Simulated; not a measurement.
# Honeycomb PAs monolayer in a perpendicular field, part 3 of 3

Aim: how the honeycomb PAs monolayer screens a field along its normal, and what the field does to its bands. A positive field points along +c.

Plane-wave DFT, PBE-D3(BJ), built-in PAW (the session's first sound run).

So far, gap on the k-mesh (eV): 1.77 in steps 3, 4, 5, 6 and 7.

## Step 8: Atoms held, field 0.35 V/Å

The input, input.yaml:

```yaml
crystal:
  lattice:
    - [3.4232013092, 0.0, 0.0]
    - [-1.7116006546, 2.964579296, 0.0]
    - [0.0, 0.0, 19.3243882713]
  atoms:
    - { symbol: As, position: [0.6666666667, 0.3333333333, 0.4657327246] }
    - { symbol: P, position: [0.3333333333, 0.6666666667, 0.5342672754] }
kpoints:
  mp_grid: { grid: [18, 18, 1] }
  band_path:
    path: [[0, 0, 0], [0.5, 0, 0], [0.33333333, 0.33333333, 0], [0, 0, 0]]
    npoints: 16
hamiltonian:
  xc: pbe
  dispersion: d3bj
scf:
  occupations: { method: fermi_dirac, width: 0.02585 }
  convergence: { dr2_threshold: 1.0e-10 }
efield:
  axis: 3
  dipole_correction: true
  ramp_position: 0.906
  ramp_width: 0.1817
  amplitude: 0.35
output:
  dos: { projected: true, e_range: [-6, 5] }
  bader: true
  write_potential: true
  write_density: true
  volumetric_format: npy
  elf: true
```

Started as:

```sh
dft run input.yaml --threads 2 --pin off --max-ram 3072MiB --backend cpu --events-out ev --progress --plain --runs-dir out
```

Numbers of over 12 decimals in the logs are rounded to 6 here.

What it wrote:

```text
[...]
Crystal: 2 atoms, lattice volume = 196.111 Å³
Basis set: ecut = 420 eV, 3857 PW (Γ)
Bands: 14, of which v1, the nominal top of the filled ones, is band 10 counted from 1 (9 counted from 0)
Symmetry: 6 space group operations
[...]
k-points: 37 of 324 (time reversal used)
[...]
k-point 1: bands = [... 6 lower, -9.6103, -3.3872, -3.2994, -2.9499, 0.2789, 0.8986, 1.0542, 1.2744]
  k-point 2: bands = [... 6 lower, -9.5550, -4.2329, -3.3144, -3.2246, 0.2033, 1.2142, 1.3512, 1.6200]
  k-point 36: bands = [... 6 lower, -12.3274, -7.7061, -4.8216, -4.7186, -0.8107, 2.0886, 2.2421, 5.3925]
--- Bader charges: 2 sites ---
  site symbol  charge [e]  shift [e]
     0     As      0.1378     0.0059
     1      P     -0.1378     0.0059
  estimated error of the sums over rays = 4.1e-4 e
[key lines of the parts left out:]
SCF converged after 11 iterations
Free energy (F): -5612.134900 eV
Fermi energy:    -1.975018 eV
Dipole field:    D = 0.044587 V/Å  (p = 0.048322 e·Å, saw-weighted, corrected)
```

Run time: 18 s. Hardware: 2 threads of Arm Neoverse V1, shared host; peak memory 0.43 GiB.

The dipole is 0.0483 e·Å, 0.0765 e·Å from its value without field, and the gap 1.763 eV.

## Step 9: Response, atoms held

This step: plane-wave DFT, PBE-D3(BJ), built-in PAW; response to a field along the normal, atoms held.

The dipoles give the slope, and the difference of two potentials shows where the field is screened.

Numbers from this step:

```yaml
equivalent_conductor_thickness_p_eps_0ae: 3.884 Å
distance_between_the_outer_atoms: 1.324 Å
```

Table of dipole of the cell by applied field:

```
applied field (V/Å)  dipole of the cell (e·Å)
             -0.200                   -0.0717
             -0.100                   -0.0499
              0.000                   -0.0282
              0.100                  -0.00638
              0.200                    0.0155
              0.350                    0.0483
```

Local field over the applied field, running mean. From the potentials at -0.1 and 0.1 V/Å; running mean over 2.5 Å. Local field over applied field against z:

| z (Å) | local field over applied field |
| --- | --- |
| 4.5 | 0.997 |
| 5.0 | 0.991 |
| 5.5 | 0.976 |
| 6.0 | 0.941 |
| 6.5 | 0.866 |
| 7.0 | 0.736 |
| 7.5 | 0.569 |
| 8.0 | 0.393 |
| 8.5 | 0.224 |
| 9.0 | 0.100 |
| 9.5 | 0.0496 |
| 10.0 | 0.0674 |
| 10.5 | 0.160 |
| 11.0 | 0.315 |
| 11.5 | 0.494 |
| 12.0 | 0.669 |
| 12.5 | 0.820 |
| 13.0 | 0.919 |
| 13.5 | 0.967 |
| 14.0 | 0.988 |
| 14.5 | 0.996 |
| 15.0 | 0.998 |

Electrons, planar mean, per unit field. Induced electron density against z:

z (Å), induced electron density (e/Å³ per V/Å) and a bar from the least value:
```
     4.01    0.00001 ###############
     4.29    0.00001 ###############
     4.58    0.00002 ###############
     4.87    0.00003 ###############
     5.30    0.00008 ################
     5.58    0.00014 ################
     5.87    0.00023 ################
     6.16    0.00039 #################
     6.44    0.00064 ##################
     6.73    0.00103 ####################
     7.01    0.00161 ######################
     7.30    0.00235 ##########################
     7.73    0.00334 ##############################
     8.02    0.00323 ##############################
     8.30    0.00205 ########################
     8.59    0.00095 ###################
     8.87    0.00098 ####################
     9.16    0.00080 ###################
     9.45    0.00055 ##################
     9.88   -0.00068 ############
    10.16   -0.00103 ###########
    10.45   -0.00083 ############
    10.74   -0.00127 ##########
    11.02   -0.00259 ####
    11.31   -0.00344 
    11.59   -0.00326 #
    12.02   -0.00209 ######
    12.31   -0.00137 #########
    12.60   -0.00085 ###########
    12.88   -0.00051 #############
    13.17   -0.00030 ##############
    13.46   -0.00017 ##############
    13.74   -0.00010 ###############
    14.03   -0.00005 ###############
    14.46   -0.00002 ###############
    14.74   -0.00001 ###############
    15.03   -0.00001 ###############
    15.32    0.00000 ###############
```

The smaller of the gaps on the path and on the k-mesh, counted as 0 under 0.03 eV. Table of gap by applied field:

| applied field (V/Å) | gap (eV) |
| --- | --- |
| -0.200 | 1.77 |
| -0.100 | 1.77 |
| 0.000 | 1.77 |
| 0.100 | 1.77 |
| 0.200 | 1.77 |
| 0.350 | 1.76 |

By hand: between -0.1 and 0.1 V/Å the dipole changes by 0.04357 e·Å, a slope of 0.2178 e·Å²/V. A perfect conductor of thickness t has p = ε₀AEt, so t = 180.95 × 0.2178 / 10.148 = 3.88 Å (e/ε₀ = 180.95 V·Å, A in Å²).

The induced dipole is that of a conductor 3.88 Å thick.

## Step 10: With spin-orbit coupling, k-mesh 12×12×1

This step: plane-wave DFT, PBE, fully relativistic PAW with spin-orbit coupling.

Heavy atoms split their bands by spin-orbit coupling, so this run uses fully relativistic files and two-component states.

The input, input.yaml:

```yaml
crystal:
  lattice:
    - [3.4232013092, 0.0, 0.0]
    - [-1.7116006546, 2.964579296, 0.0]
    - [0.0, 0.0, 19.3243882713]
  atoms:
    - { symbol: As, position: [0.6666666667, 0.3333333333, 0.4657327246] }
    - { symbol: P, position: [0.3333333333, 0.6666666667, 0.5342672754] }
kpoints:
  mp_grid: { grid: [12, 12, 1] }
  band_path:
    path: [[0, 0, 0], [0.5, 0, 0], [0.33333333, 0.33333333, 0], [0, 0, 0]]
    npoints: 16
hamiltonian:
  xc: pbe
  pseudopotentials: { kind: paw_fr }
magnetization:
  noncollinear: true
  spin_orbit: true
scf:
  occupations: { method: fermi_dirac, width: 0.02585 }
  convergence: { dr2_threshold: 1.0e-09 }
efield:
  axis: 3
  dipole_correction: true
  ramp_position: 0.97
  ramp_width: 0.06
  amplitude: 0
output:
  write_potential: true
  write_density: true
  volumetric_format: npy
```

What it wrote:

```text
[...]
non-collinear run that drives no moment, with spin-orbit: no starting moment large enough to seed its density (crystal.atoms[].spin), no starting occupations that ask for one, no magnetisation constraint and no magnetic field, so the semilocal B_xc is pinned to zero
Crystal: 2 atoms, lattice volume = 196.111 Å³
Basis set: ecut = 420 eV, 3857 PW (Γ)
Bands: 28, of which v1, the nominal top of the filled ones, is band 20 counted from 1 (19 counted from 0)
Symmetry: 6 space group operations + 6 with time reversal
[...]
k-points: 19 of 144 (time reversal used)
Projection manifold: j_resolved (fully-relativistic pseudo-atomic orbitals)
[...]
SCF iter  10: F=-5611.837804 eV  HF=-5611.837804 eV  |F-HF|=1.82e-11  |Δ(HF+E_count)|=   1.27e-9  Δρ=2.09e-7  dr2=8.56e-11  dr2_m=0.00e0 (ungated)  ethr=5.00e-12  |M|=0.00e0 ∫|m|=0.00e0 μB  |m|>n=0.0e0 m-floor=0.0e0 τ_xc=0.0e0  p=-0.028 e·Å  D=-2.59e-2 V/Å  ΔV_dip=0.50 eV  dr2_dipole=1.16e-11  V_vac-E_F(+/−)=5.06/4.56 eV  ⟨swp⟩=10.9  Hψ=1867  notcnv=0
SCF 1 converged in 10 iterations: F = -5611.837804 eV  dr2 = 8.56e-11
[...]
SCF converged after 10 iterations
Magnetization: |M| = 0.0000 μB,  M = (+0.0000, +0.0000, +0.0000) μB
Absolute magnetization: 0.0000 μB (∫|m|)
  site 0: m = (+0.0000, +0.0000, +0.0000) μB, |m| = 0.0000 μB  (R = 0.98 Å)
  site 1: m = (+0.0000, +0.0000, +0.0000) μB, |m| = 0.0000 μB  (R = 0.98 Å)
Free energy (F): -5611.837804 eV
[...]
Internal energy: -5611.837804 eV  (E = F + TS)
E sigma→0 (E₀):  -5611.837804 eV
Fermi energy:    -1.946040 eV
Dipole field:    D = -0.025933 V/Å  (p = -0.028105 e·Å, saw-weighted, corrected)
Work function:   Φ+ = 5.0620 eV   Φ− = 4.5608 eV
[...]
--- Band table (eV; the first three rows and the last of 19) ---
  k-point 0: bands = [... 16 lower, -2.8969, -2.8969, -2.7677, -2.7677, 0.0136, 0.0136, 0.8658, 0.8658, ... 4 higher]
  k-point 1: bands = [... 16 lower, -3.3555, -3.3496, -3.0557, -3.0519, 0.3498, 0.3672, 1.0212, 1.1041, ... 4 higher]
  k-point 2: bands = [... 16 lower, -3.5832, -3.5752, -3.2117, -3.1960, -0.2359, -0.2159, 1.6741, 1.6945, ... 4 higher]
  k-point 18: bands = [... 16 lower, -4.8351, -4.7927, -4.7352, -4.7038, -0.8343, -0.7773, 2.0607, 2.1486, ... 4 higher]
```

The job ended after 30 s (2 threads; peak memory 0.75 GiB).

This step gave:

| Quantity | Value |
| --- | --- |
| gap on the k-mesh | 1.676 eV |
| dipole along the normal | -0.02811 e·Å |
| gap along the path | 1.682 eV |
| smallest direct gap along the path | 2.150 eV |
| step between the vacuum levels | 0.5011 eV |
| ionisation energy, upper face | 5.884 eV |
| electron affinity, upper face | 4.201 eV |
| ionisation energy, lower face | 5.382 eV |
| gap, the smaller of path and mesh | 1.676 eV |

Electronic bands along the path, in eV, zero at the Fermi level of the run, which the smearing sets inside the gap:

```
  point  band 17  band 18  band 19  band 20  band 21  band 22  band 23  band 24
      Γ    -0.95    -0.95    -0.82    -0.82     1.96     1.96     2.81     2.81
halfway    -2.16    -2.15    -1.21    -1.17     1.08     1.11     3.80     3.88
      M    -2.94    -2.94    -2.42    -2.42     1.16     1.16     2.40     2.40
halfway    -3.49    -3.42    -2.41    -2.38     1.85     1.91     3.09     3.17
      K    -2.89    -2.85    -2.79    -2.76     1.11     1.17     4.01     4.09
halfway    -3.39    -3.32    -1.18    -1.15     2.17     2.22     2.99     3.00
      Γ    -0.95    -0.95    -0.82    -0.82     1.96     1.96     2.81     2.81
```

The gap is 1.68 eV, with the valence edge 5.88 eV and the conduction edge 4.20 eV under the upper vacuum level.

## Step 11: With spin-orbit coupling, k-mesh 12×12×1, field 0.2 V/Å

The same in a field along the normal.

input.yaml, the sections that differ from step 10:

```yaml
kpoints:
  mp_grid: { grid: [12, 12, 1] }
  band_path: { path: [[0, 0, 0], [0.12, 0, 0]], npoints: 24 }
efield:
  axis: 3
  dipole_correction: true
  ramp_position: 0.9363
  ramp_width: 0.1211
  amplitude: 0.2
# crystal, hamiltonian, magnetization, scf, output: as in step 10
```

What it wrote:

```text
[...]
Crystal: 2 atoms, lattice volume = 196.111 Å³
Basis set: ecut = 420 eV, 3857 PW (Γ)
Bands: 28, of which v1, the nominal top of the filled ones, is band 20 counted from 1 (19 counted from 0)
Symmetry: 6 space group operations + 6 with time reversal
[...]
k-points: 19 of 144 (time reversal used)
[...]
k-point 1: bands = [... 16 lower, -3.3585, -3.3472, -3.0554, -3.0522, 0.3400, 0.3573, 1.0080, 1.0838, ... 4 higher]
  k-point 2: bands = [... 16 lower, -3.5833, -3.5751, -3.2121, -3.1954, -0.2389, -0.2197, 1.6686, 1.6932, ... 4 higher]
  k-point 18: bands = [... 16 lower, -4.8399, -4.8023, -4.7292, -4.6929, -0.8340, -0.7776, 2.0527, 2.1378, ... 4 higher]
[key lines of the parts left out:]
SCF converged after 10 iterations
Magnetization: |M| = 0.0000 μB,  M = (+0.0000, +0.0000, +0.0000) μB
Free energy (F): -5611.836543 eV
Fermi energy:    -1.946956 eV
Dipole field:    D = 0.014321 V/Å  (p = 0.015521 e·Å, saw-weighted, corrected)
```

The job ended after 24 s (2 threads; peak memory 0.75 GiB).

Numbers from this step:

* gap on the k-mesh: 1.674 eV
* dipole along the normal: 0.01552 e·Å
* gap along the path: 2.769 eV
* smallest direct gap along the path: 2.769 eV
* gap, the smaller of path and mesh: 1.674 eV

The dipole is 0.0155 e·Å, and the gap 1.674 eV.

## Step 12: Spin splitting near the zone centre

This step: plane-wave DFT, PBE, fully relativistic PAW with spin-orbit coupling; spin splitting near the zone centre.

Levels that meet at the zone centre are followed outwards; a split that grows in proportion to k gives the Rashba parameter as ΔE/2k.

This step gave:

| Item | Value |
| --- | --- |
| largest split over 2k that stays linear in k | 0.2218 eV Å |

Groups of levels that meet at the zone centre and whose split, tested at two k, grows in proportion to k or stays under 1 meV; groups that fail this test are left out. Spin splitting, by row:

| level at the first point (eV from the Fermi level) | states | split at k = 0.032 1/A (eV) | split over 2k (eV Å) |
| --- | --- | --- | --- |
| -1.474 | 2 | 0.0011 | 0.0173 |
| -0.95 | 2 | 0.0141 | 0.2218 |

## Step 13: A changed input

This step: plane-wave DFT, PBE-D3(BJ), built-in PAW.

A run with a changed input: it repeats the earlier run at 0.1 V/Å with scf.eigensolver.kind to davidson and basis.precision to f64.

input.yaml, the sections that differ from step 11:

```yaml
kpoints:
  mp_grid: { grid: [18, 18, 1] }
  band_path:
    path: [[0, 0, 0], [0.5, 0, 0], [0.33333333, 0.33333333, 0], [0, 0, 0]]
    npoints: 16
hamiltonian:
  xc: pbe
  dispersion: d3bj
scf:
  occupations: { method: fermi_dirac, width: 0.02585 }
  convergence: { dr2_threshold: 1.0e-10 }
  eigensolver: { kind: davidson }
efield:
  axis: 3
  dipole_correction: true
  ramp_position: 0.9363
  ramp_width: 0.1211
  amplitude: 0.1
basis:
  precision: f64
# crystal, output: as in step 11
# magnetization: removed
```

What it wrote:

```text
[...]
Crystal: 2 atoms, lattice volume = 196.111 Å³
Basis set: ecut = 420 eV, 3857 PW (Γ)
Bands: 14, of which v1, the nominal top of the filled ones, is band 10 counted from 1 (9 counted from 0)
Symmetry: 6 space group operations
[...]
k-points: 37 of 324 (time reversal used)
[...]
SCF iter  12: F=-5612.129665 eV  HF=-5612.129665 eV  |F-HF|=8.55e-11  |Δ(HF+E_count)|=  8.20e-10  Δρ=1.49e-7  dr2=9.27e-11  ethr=1.14e-11  p=-0.006 e·Å  D=-5.88e-3 V/Å  ΔV_dip=0.11 eV  dr2_dipole=4.16e-12  V_vac-E_F(+/−)=5.68/3.93 eV  ⟨swp⟩=3.0  Hψ=998  notcnv=0
SCF 1 converged in 12 iterations: F = -5612.129665 eV  dr2 = 9.27e-11
[...]
SCF converged after 12 iterations
Free energy (F): -5612.129665 eV
[...]
Internal energy: -5612.129665 eV  (E = F + TS)
E sigma→0 (E₀):  -5612.129665 eV
Fermi energy:    -1.966952 eV
Dipole field:    D = -0.005882 V/Å  (p = -0.006374 e·Å, saw-weighted, corrected)
Work function:   not extracted (applied field tilts the vacuum); planar V_es + V_field profile in the machine report
[...]
--- Band table (eV; the first three rows and the last of 37) ---
  k-point 0: bands = [... 6 lower, -9.6252, -3.4054, -2.8358, -2.8358, 0.0130, 0.9398, 0.9398, 1.9135]
  k-point 1: bands = [... 6 lower, -9.6038, -3.3795, -3.2930, -2.9435, 0.3120, 0.9134, 1.0607, 1.9803]
  k-point 2: bands = [... 6 lower, -9.5485, -4.2259, -3.3073, -3.2182, 0.2199, 1.3577, 1.3943, 2.2008]
  k-point 36: bands = [... 6 lower, -12.3228, -7.6995, -4.8034, -4.7259, -0.8043, 2.1082, 2.2482, 5.4453]
```

It took 11 s on 2 threads; peak memory 0.36 GiB.

Numbers from this step:

```
gap on the k-mesh                  : 1.767 eV
dipole along the normal            : -0.006374 e·Å
gap along the path                 : 1.773 eV
smallest direct gap along the path : 2.193 eV
gap, the smaller of path and mesh  : 1.767 eV
```

Electronic bands along the path, in eV, zero at the Fermi level of the run, which the smearing sets inside the gap:

```csv
point,band 7,band 8,band 9,band 10,band 11,band 12,band 13,band 14
Γ,-7.66,-1.44,-0.87,-0.87,1.98,2.91,2.91,3.88
halfway,-7.62,-4.42,-2.13,-1.17,1.12,3.86,4.01,4.88
M,-9.82,-4.24,-2.92,-2.40,1.18,2.42,4.05,5.46
halfway,-9.89,-4.88,-3.43,-2.37,1.90,3.15,3.66,5.97
K,-10.36,-5.73,-2.84,-2.76,1.16,4.08,4.22,7.41
halfway,-7.77,-4.43,-3.34,-1.14,2.21,3.02,4.46,5.22
Γ,-7.66,-1.44,-0.87,-0.87,1.98,2.91,2.91,3.88
```

The electronic bands as a text plot (rows in eV, shown from -8.9 to 3.9 only):

```
    3.6 |+   ++++  ++           +++++++     +               +   +
    3.1 |++++        ++++         ++         +++   +++++++++ ++++
    2.6 |  ++            +++++++++              +++      ++++++
    2.0 |++  +++                +++++          ++  ++++++      ++
    1.5 |       +++            +     ++     +++
    1.0 |          ++++++++++++        +++++
    0.4 |
   -0.1 |
   -0.6 |*                                                      *
   -1.2 | ************                           ***************
   -1.7 |*  *  ****   ***                      **         ** ** *
   -2.2 |          ***   **************     ***        ***  *
   -2.8 |    **       *********        *****          *   **
   -3.3 |      *               ********   ***       **   *
   -3.8 |       ***                          ***   *   **
   -4.4 |          *     *********              *******
   -4.9 |           *****         ***          **
   -5.4 |                            ***  *****
   -5.9 |                               **
   -6.5 |
   -7.0 |
   -7.5 |************                               *************
   -8.1 |            *                             *
   -8.6 |             ***                       ***
         Γ                   M           K                      Γ
```

| quantity | this run | earlier run | difference |
| --- | --- | --- | --- |
| dipole along the normal (e·Å) | -0.006374 | -0.006377 | 2.8e-6 |
| gap along the path (eV) | 1.773 | 1.773 | -5.0e-6 |
| smallest direct gap along the path (eV) | 2.193 | 2.193 | 4.0e-6 |
| gap on the k-mesh (eV) | 1.767 | 1.767 | -4.8e-6 |

Nothing in the table moves by 0.01 in its unit (for the dipole 0.5 % and 5e-5 e·Å). The run took 12 SCF cycles against 11.

The path shows an indirect gap of 1.77 eV (valence top at Γ, conduction bottom between Γ and M). The least direct gap is 2.19 eV.

## Step 14: Outcome

```
gap without field                                       : 1.77 eV
ionisation energy, upper face                           : 5.95 eV
electron affinity, upper face                           : 4.18 eV
step between the vacuum levels                          : 0.502 eV
equivalent conductor thickness, atoms held              : 3.88 Å
largest split over 2k that stays linear in k at 0.2 V/Å : 0.222 eV Å
```

What this shows: The induced dipole equals that of a perfect conductor 3.88 Å thick, while the outer atoms lie 1.32 Å apart; an out-of-plane ε follows only once a thickness t is chosen, by 1 − 1/ε = 3.88 Å / t. The two faces differ: the vacuum level above lies 0.50 eV higher than the one below. The gap stays within 0.01 eV of 1.77 eV over the fields run, up to 0.35 V/Å in size. Semilocal functionals give gaps that are too small, and excitons are not included. The field series itself is without spin-orbit coupling.

[Logs are printed without paths, hosts, clocks, repeated set-up lines and the standing remarks that a program may print on its own settings, such as how far it seeks lower states.]

[Hosts, paths, dates, database ids (printed as entryN), source tags and the programs' standing remarks are cut or masked in the printed files.]

[Maps of the electrostatic potential energy from the program leave out the sawtooth potential of an applied field or a dipole correction, so their vacuum need not be flat; planar profiles and work functions include it.]
